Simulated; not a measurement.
# NaCSeN (built on the sites of a database entry of NaCNO): phonon inputs changed

Which inputs matter for the phonons of NaCSeN (built on the sites of a database entry of NaCNO), and which break the run?

Calculated with an electronic-structure code; DFT PBEsol, scalar-relativistic, plane waves, PAW.

The structure was built from a prototype and need not be the compound's stable phase.

## Step 1: The starting structure

Symmetry: R3m, No. 160, trigonal system. The conventional cell has a = 4.213 Å, b = 4.213 Å, c = 16.881 Å, α = 90.00°, β = 90.00°, γ = 120.00°. Na has 3 N at 2.62 Å and 3 Se at 2.97 Å nearest. C has 1 N at 1.19 Å and 1 Se at 1.77 Å nearest. Nearest to N lie 1 C at 1.19 Å and 3 Na at 2.62 Å. Nearest to Se lie 1 C at 1.77 Å and 3 Na at 2.97 Å. Farther neighbours and most contacts between anions are not listed.

## Step 2: Zone-centre response

The cell comes from relaxations at this level that are not shown. The zone centre comes first: it holds the modes that light can see, as far as symmetry allows. The response to a homogeneous field gives the Born charges and the dielectric tensor, and its change with displacement the Raman tensors.

Contents of input.yaml:

```yaml
crystal:
  lattice:
    - [2.1062654337, 1.2160529151, 5.627016546]
    - [-2.1062654337, 1.2160529151, 5.627016546]
    - [0.0, -2.4321058303, 5.627016546]
  atoms:
    - { symbol: Na, position: [0.522886027, 0.522886027, 0.522886027] }
    - { symbol: C, position: [-0.0156782734, -0.0156782734, -0.0156782734] }
    - { symbol: "N", position: [0.9138691333, 0.9138691333, 0.9138691333] }
    - { symbol: Se, position: [0.0889231133, 0.0889231133, 0.0889231133] }
kpoints:
  mp_grid: { grid: [6, 6, 6] }
hamiltonian:
  xc: pbesol
scf:
  occupations: { method: fixed }
output:
  eigenvalues: true
phonons:
  method: dfpt
  dielectric: true
  rigid_motions: translations
  raman: true
```

The run is started by

```sh
$ dft run input.yaml --threads 4 --pin off --max-ram 14336MiB --backend cpu --events-out ev --progress --plain --runs-dir out
```

Numbers of over 12 decimals in the logs are rounded to 6 here.

What it wrote:

```text
Engine: dft, aarch64-unknown-linux-gnu
Pseudopotentials: kind: paw
Pseudopotential: Na, paw, valence charge 9, recommended cutoff 420 eV (normal), Na.paw
Pseudopotential: C, paw, valence charge 4, recommended cutoff 420 eV (normal), C.paw
Pseudopotential: N, paw, valence charge 5, recommended cutoff 420 eV (normal), N.paw
Pseudopotential: Se, paw, valence charge 16, recommended cutoff 420 eV (normal), Se.paw
Functional definition: PBEsol
  exchange = pbesol_x
  correlation = pbesol_c
Crystal: 4 atoms, lattice volume = 86.476 Å³
Basis set: ecut = 420 eV, 1687 PW (Γ), exchange–correlation on 90×90×90 points (8 copies of the dense FFT grid, shifted against one another)
Bands: 21, of which v1, the nominal top of the filled ones, is band 17 counted from 1 (16 counted from 0)
Symmetry: 6 space group operations
k-points: 68 of 216 (irreducible under 2 space group operations, time reversal used)
Non-local potential: Na, projectors of the file, l = 0: 3, l = 1: 2, l = 2: 1
Non-local potential: C, projectors of the file, l = 0: 2, l = 1: 2, l = 2: 1
Non-local potential: N, projectors of the file, l = 0: 2, l = 1: 2, l = 2: 1
Non-local potential: Se, projectors of the file, l = 0: 2, l = 1: 2, l = 2: 3, l = 3: 1
PAW form: soft (Blöchl's): semilocal exchange-correlation on the pseudo side does not see the compensation charge
PAW frozen core: Na, regenerated for the run's functional, and the local potential with it (the file was generated under x = pbe(κ = 0.804, μ = 0.219515), c = pbe(β = 0.066725))
PAW frozen core: C, regenerated for the run's functional, and the local potential with it (the file was generated under x = pbe(κ = 0.804, μ = 0.219515), c = pbe(β = 0.066725))
PAW frozen core: N, regenerated for the run's functional, and the local potential with it (the file was generated under x = pbe(κ = 0.804, μ = 0.219515), c = pbe(β = 0.066725))
PAW frozen core: Se, regenerated for the run's functional, and the local potential with it (the file was generated under x = pbe(κ = 0.804, μ = 0.219515), c = pbe(β = 0.066725))
PAW one-centre angular grid: Na, 110 points (default); XC on 64 Gauss nodes
PAW one-centre angular grid: C, 110 points (default); XC on 64 Gauss nodes
PAW one-centre angular grid: N, 110 points (default); XC on 64 Gauss nodes
PAW one-centre angular grid: Se, 590 points (default); XC on 64 Gauss nodes
Initial density: superposition of atomic densities (neutral atoms: chi_scale 0, normalization atom), corrected by the library's trained network
Initial wavefunctions: pseudopotential atomic-orbital guess
Functional: x = pbesol(κ = 0.804, μ = 0.123457), c = pbesol(β = 0.046)
SCF iter   1: F=—  HF=-7525.725792 eV  |F-HF|=—  |Δ(HF+E_count)|=         —  Δρ=3.47e-3  dr2=8.19e-3  ethr=1.77e-3  ⟨swp⟩=5.0  Hψ=5792  notcnv=0  defer=128
preconditioner: auto → Resta (q_TF=auto, 2.335 Å⁻¹)  ε∞=3.0  [insulator: Δε(μ)=3.049 eV  Ē_g=11.283 eV  n_scr=22 (ndim 8)  ℏωp=16.0 eV  f_vac=0.190  ε∞_Penn≈3.0]
SCF iter   2: F=—  HF=-7525.724930 eV  |F-HF|=—  |Δ(HF+E_count)|=   8.62e-4  Δρ=1.44e-3  dr2=1.91e-3  ethr=2.41e-5  ⟨swp⟩=2.3  Hψ=2770  notcnv=0  defer=134
SCF iter   3: F=—  HF=-7525.725497 eV  |F-HF|=—  |Δ(HF+E_count)|=   5.66e-4  Δρ=9.08e-4  dr2=7.22e-4  ethr=5.63e-6  ⟨swp⟩=2.0  Hψ=2110  notcnv=0  defer=134
SCF iter   4: F=—  HF=-7525.725560 eV  |F-HF|=—  |Δ(HF+E_count)|=   6.36e-5  Δρ=2.19e-4  dr2=4.45e-5  ethr=2.12e-6  ⟨swp⟩=2.0  Hψ=2110  notcnv=0  defer=134
SCF iter   5: F=—  HF=-7525.725621 eV  |F-HF|=—  |Δ(HF+E_count)|=   6.10e-5  Δρ=5.68e-5  dr2=4.10e-6  ethr=1.31e-7  ⟨swp⟩=2.0  Hψ=1934  notcnv=0  defer=109
SCF iter   6: F=—  HF=-7525.725632 eV  |F-HF|=—  |Δ(HF+E_count)|=   1.03e-5  Δρ=2.38e-5  dr2=7.13e-7  ethr=1.20e-8  ⟨swp⟩=2.0  Hψ=2176  notcnv=0
SCF iter   7: F=—  HF=-7525.725641 eV  |F-HF|=—  |Δ(HF+E_count)|=   9.93e-6  Δρ=8.89e-6  dr2=1.16e-7  ethr=2.10e-9  ⟨swp⟩=2.6  Hψ=2342  notcnv=0
SCF iter   8: F=—  HF=-7525.725642 eV  |F-HF|=—  |Δ(HF+E_count)|=   1.25e-7  Δρ=2.96e-6  dr2=9.84e-9  ethr=3.41e-10  ⟨swp⟩=2.0  Hψ=1904  notcnv=0
SCF iter   9: F=—  HF=-7525.725642 eV  |F-HF|=—  |Δ(HF+E_count)|=   9.99e-9  Δρ=9.49e-7  dr2=1.04e-9  ethr=2.89e-11  ⟨swp⟩=2.0  Hψ=2516  notcnv=0
SCF iter  10: F=-7525.725642 eV  HF=-7525.725642 eV  |F-HF|=5.28e-11  |Δ(HF+E_count)|=   1.81e-9  Δρ=2.46e-7  dr2=7.67e-11  ethr=1.00e-12  ⟨swp⟩=6.9  Hψ=9393  notcnv=0
SCF 1 converged in 10 iterations: F = -7525.725642 eV  dr2 = 7.67e-11
  greatest PAW one-centre occupation: 1.000 electrons in one spin orbital (limit 2), on the Se atom at site 3 (counted from 0), in its partial waves of l = 2
NSCF: frozen V_eff on 5 k-points
DFPT response loops at Γ: preconditioner auto → none (the input reference at scf.mixing.eps_inf says where Resta's filter doesn't serve); β = 0.50; Broyden in place of MSR1
── the response to a field inside a basis, on 8×8×8 k-points: an SCF that follows is theirs, and a resumed run solves both again ──
Bands: 18, of which v1, the nominal top of the filled ones, is band 17 counted from 1 (16 counted from 0)
k-points: 60 of 512 (time reversal used)
Initial density: handed on by an earlier stage of this run
Initial wavefunctions: pseudopotential atomic-orbital guess (no wavefunctions were taken with the density)
Eigensolver: Dense (60 Hₖ)
SCF iter   1: F=—  HF=-7525.723894 eV  |F-HF|=—  |Δ(HF+E_count)|=         —  Δρ=1.88e-4  dr2=5.71e-6  ethr=1.00e-1
preconditioner: auto → Resta (q_TF=auto, 2.335 Å⁻¹)  ε∞=3.5  [insulator: Δε(μ)=3.129 eV  Ē_g=10.123 eV  n_scr=22 (ndim 8)  ℏωp=16.0 eV  f_vac=0.187  ε∞_Penn≈3.5]
SCF iter   2: F=—  HF=-7525.723898 eV  |F-HF|=—  |Δ(HF+E_count)|=   4.15e-6  Δρ=9.39e-5  dr2=1.63e-6  ethr=1.68e-8
SCF iter   3: F=—  HF=-7525.723900 eV  |F-HF|=—  |Δ(HF+E_count)|=   1.86e-6  Δρ=3.18e-5  dr2=3.69e-7  ethr=4.79e-9
SCF iter   4: F=—  HF=-7525.723900 eV  |F-HF|=—  |Δ(HF+E_count)|=   9.64e-8  Δρ=7.24e-6  dr2=3.60e-8  ethr=1.09e-9
SCF iter   5: F=—  HF=-7525.723900 eV  |F-HF|=—  |Δ(HF+E_count)|=   1.11e-9  Δρ=1.85e-6  dr2=2.71e-9  ethr=1.06e-10
SCF iter   6: F=—  HF=-7525.723900 eV  |F-HF|=—  |Δ(HF+E_count)|=   1.35e-9  Δρ=3.33e-7  dr2=1.14e-10  ethr=7.98e-12
SCF iter   7: F=-7525.723900 eV  HF=-7525.723900 eV  |F-HF|=1.82e-12  |Δ(HF+E_count)|=  1.31e-10  Δρ=6.37e-8  dr2=7.24e-12  ethr=1.00e-12
SCF 1 converged in 7 iterations: F = -7525.723900 eV  dr2 = 7.24e-12
DFPT response loops at Γ: mixed as the last ones told, above
DFPT response loops at Γ: mixed as the last ones told, above
SCF converged after 10 iterations
Free energy (F): -7525.725642 eV
Harris-Foulkes:  -7525.725642 eV  (|F-HF|=5.28e-11)
Internal energy: -7525.725642 eV  (E = F + TS)
E sigma→0 (E₀):  -7525.725642 eV
Fermi energy:    2.428752 eV
--- Per-component energies (eV) ---
  E_band       = -726.214487
  E_kinetic    = 454.347386
  E_local      = -4788.345222  (includes V_loc(G=0)·N_el)
  E_nonlocal   = -401.523795
  E_hartree    = 2067.410609
  E_xc         = -245.769409
  E_vxc        = -278.605498  (∫ρ·V_xc dr)
  E_paw        = -2339.036227  (= ΣΔE_a)
  E_vpaw       = 153.092083  (= ΣTr[D̂ρ^β])
  E_aug_tail   = -0.000557  (compensation charges beyond the density's cutoff)
  E_ewald      = -2273.920771
  E_core_change = 1.112344  (= ΣΔE_core)
  E_smearing   = -0.000000  (= −TS)
  E_closure    = -0.000000  (closes the sum)
  Σ components = -7525.725642   (vs F -7525.725642, Δ=0.00e0)
--- Band table (eV; the first three rows and the last of 68) ---
  k-point 0: bands = [... 13 lower, -1.5449, -1.3878, 2.1557, 2.1557, 5.5104, 7.2419, 7.4115, 7.4115]
  k-point 1: bands = [... 13 lower, -1.5749, -1.4415, 1.7759, 2.0454, 5.7810, 7.0502, 7.4209, 7.8095]
  k-point 2: bands = [... 13 lower, -1.6342, -1.5598, 1.2208, 1.8413, 5.8075, 6.9725, 7.4330, 8.5885]
  k-point 67: bands = [... 13 lower, -1.6011, -1.6011, 2.4288, 2.4288, 6.3784, 6.8773, 6.8773, 7.8015]
--- Phonons (Γ-DFPT): 8 representative perturbations + reference, on 68 of 216 k-points (Σ response iterations 29) ---
  k mesh reduced under 2 symmetry operations, with k and −k counted as one. Each operation leaves every solved perturbation unchanged. A smaller set is not considered because the run solves the response to a homogeneous field
  ASR residual: 2.388e-4 → 0.000e0 eV/Å²; symmetrization residual: 8.880e-6 eV/Å²
  ASR residual per site (eV/Å²): 2.39e-4 6.16e-5 1.91e-4 9.78e-5
  Γ frequencies (cm⁻¹): 0.00 0.00 0.00 47.28 47.28 127.91 139.09 139.09 423.34 423.34 620.47 2019.41
  ε∞ (high-frequency dielectric tensor):
        2.463577     0.000000     0.000000
        0.000000     2.463577    -0.000000
        0.000000    -0.000000     3.934793
  ε⁰ (static dielectric tensor: ions relaxed, cell fixed):
        8.052166    -0.000000     0.000000
       -0.000000     8.052166    -0.000000
        0.000000    -0.000000     8.807300
  ε⁰ − ε∞ (ionic part):
        5.588588    -0.000000     0.000000
       -0.000000     5.588588     0.000000
        0.000000     0.000000     4.872507
  softest optical mode at Γ: 47.28 cm⁻¹; the repairs (sum rule, projections) moved no ω² at Γ by more than (2.47 cm⁻¹)²
  Born effective charges Z* (e; rows j = field, columns β = displacement):
    site 0:
         1.10663    0.00000    0.00000
         0.00000    1.10663   -0.00000
         0.00000   -0.00000    1.54453
    site 1:
        -0.27454   -0.00000    0.00000
        -0.00000   -0.27454   -0.00000
         0.00000   -0.00000    2.56104
    site 2:
        -0.58622    0.00000   -0.00000
        -0.00000   -0.58622    0.00000
         0.00000    0.00000   -2.61282
    site 3:
        -0.24587   -0.00000   -0.00000
         0.00000   -0.24587    0.00000
        -0.00000    0.00000   -1.49275
  Z* charge neutrality: 1.498e-3 e pre-enforcement
  solved inside a basis spanned on kpoints, on 8×8×8 k-points: ε∞ is read to err by 9.8e-3, Z* by 1.7e-2 e (field_mesh: kpoints solves on kpoints); Z* is corrected for what the basis lacks
  Raman tensors (in the event stream and the table raman_tensors.tsv): an entry may err by 1.1e-1 Å², one of the second-order susceptibility by 3.7e-2 pm/V (basis, points and sum rule); their sum over the sites missed zero by 1.620e-4 Å² ahead of its enforcement
  optical modes at Γ without the LO–TO term, one row a degenerate level:
      ω (cm⁻¹)  modes    IR ((D/Å)²/amu)  static Raman (Å⁴/amu)  depolarisation
         47.28      2             0.6370                25.3732           0.750
        127.91      1             3.1367                 3.0592           0.241
        139.09      2             3.2516                 0.2739           0.750
        423.34      2             0.0262                 0.2145           0.750
        620.47      1             0.0049               162.7210           0.131
       2019.41      1            23.7461              1270.1866           0.387
  optical modes at Γ + LO–TO along q̂ = [1.0000, 0.0000, 0.0000]:
      ω (cm⁻¹)  modes    IR ((D/Å)²/amu)  static Raman (Å⁴/amu)  depolarisation
         47.28      1             0.3185                12.6866           0.750
         61.59      1             0.0723                12.5412           0.750
        127.91      1             3.1367                 3.0592           0.241
        139.09      1             1.6258                 0.1369           0.750
        192.97      1             1.8682                 3.5890           0.750
        423.34      1             0.0131                 0.1072           0.750
        423.51      1             0.0169                 0.1221           0.750
        620.47      1             0.0049               162.7210           0.131
       2019.41      1            23.7461              1270.1866           0.387
  optical modes at Γ + LO–TO along q̂ = [0.0000, 1.0000, 0.0000]:
      ω (cm⁻¹)  modes    IR ((D/Å)²/amu)  static Raman (Å⁴/amu)  depolarisation
         47.28      1             0.3185                12.6866           0.750
         61.59      1             0.0723                12.5412           0.750
        127.91      1             3.1367                 3.0592           0.241
        139.09      1             1.6258                 0.1369           0.750
        192.97      1             1.8682                 3.5890           0.750
        423.34      1             0.0131                 0.1072           0.750
        423.51      1             0.0169                 0.1221           0.750
        620.47      1             0.0049               162.7210           0.131
       2019.41      1            23.7461              1270.1866           0.387
  optical modes at Γ + LO–TO along q̂ = [0.0000, 0.0000, 1.0000]:
      ω (cm⁻¹)  modes    IR ((D/Å)²/amu)  static Raman (Å⁴/amu)  depolarisation
         47.28      2             0.6370                25.3732           0.750
        139.09      2             3.2516                 0.2739           0.750
        187.94      1             2.9169                 0.9035           0.063
        423.34      2             0.0262                 0.2145           0.750
        620.50      1             0.0051               161.5837           0.130
       2056.10      1            23.9658              1080.0611           0.348
```

The job ended after 3.1 min (4 threads of Arm Neoverse V2, shared host; peak memory 1.4 GiB; 12 min of CPU time).

Numbers from this step:

* gap on the k-mesh: 3.082 eV
* volume per atom: 21.62 Å³
* sum-rule residual before enforcement: 2.39e-4 eV/Å²
* miss of the charge sum rule: 0.001498 e
* estimated error of the dielectric tensor: 0.009823
* estimated error of the Born charges: 0.01721 e
* point group: 3m
* highest optical mode at the zone centre (no LO-TO term): 2019 cm⁻¹
* lowest optical zone-centre mode: 47.28 cm⁻¹
* mean high-frequency dielectric constant: 2.954
* largest Born charge (third of the trace): -1.262 e
* mean static dielectric constant: 8.304
* top of the zone-centre spectrum with the field: 2056 cm⁻¹

Without the LO-TO term. Patterns of degenerate modes are one choice out of their space. The modes at Γ (shares of kinetic energy by element, %):

```tsv
mode	frequency (cm⁻¹)	symmetry	Na %	C %	N %	Se %
1	0.0	acoustic	18	9	11	62
2	0.0	acoustic	18	9	11	62
3	0.0	acoustic	18	9	11	62
4	47.3	E	1	15	59	26
5	47.3	E	1	15	59	26
6	127.9	A1	82	1	2	15
7	139.1	E	81	4	4	10
8	139.1	E	81	4	4	10
9	423.3	E	0	72	26	2
10	423.3	E	0	72	26	2
11	620.5	A1	0	29	48	23
12	2019.4	A1	0	61	39	0
```

Displacements in mode 4 (47.3 cm⁻¹), the largest set to 1:
```
Na1  0.00  0.08  0.00
C2   0.00  0.54  0.00
N3   0.00  1.00  0.00
Se4  0.00 -0.28  0.00
```

Displacements in mode 6 (127.9 cm⁻¹), the largest set to 1:
```
Na1  0.00  0.00  1.00
C2   0.00  0.00 -0.18
N3   0.00  0.00 -0.20
Se4  0.00  0.00 -0.23
```

Before it was imposed, the acoustic sum rule was missed by 2.4e-4 eV/Å² and the charge sum rule by 0.0015 e. Small misses are needed for a sound result but don't prove that mesh and cutoff are converged. The lowest optical mode is real, 47.3 cm⁻¹.

(Part 1 of 2 ends here.)

[Logs are printed without paths, hosts, clocks, repeated set-up lines and the standing remarks that a program may print on its own settings, such as how far it seeks lower states.]

[Hosts, paths, dates, database ids (printed as entryN), source tags and the programs' standing remarks are cut or masked in the printed files.]
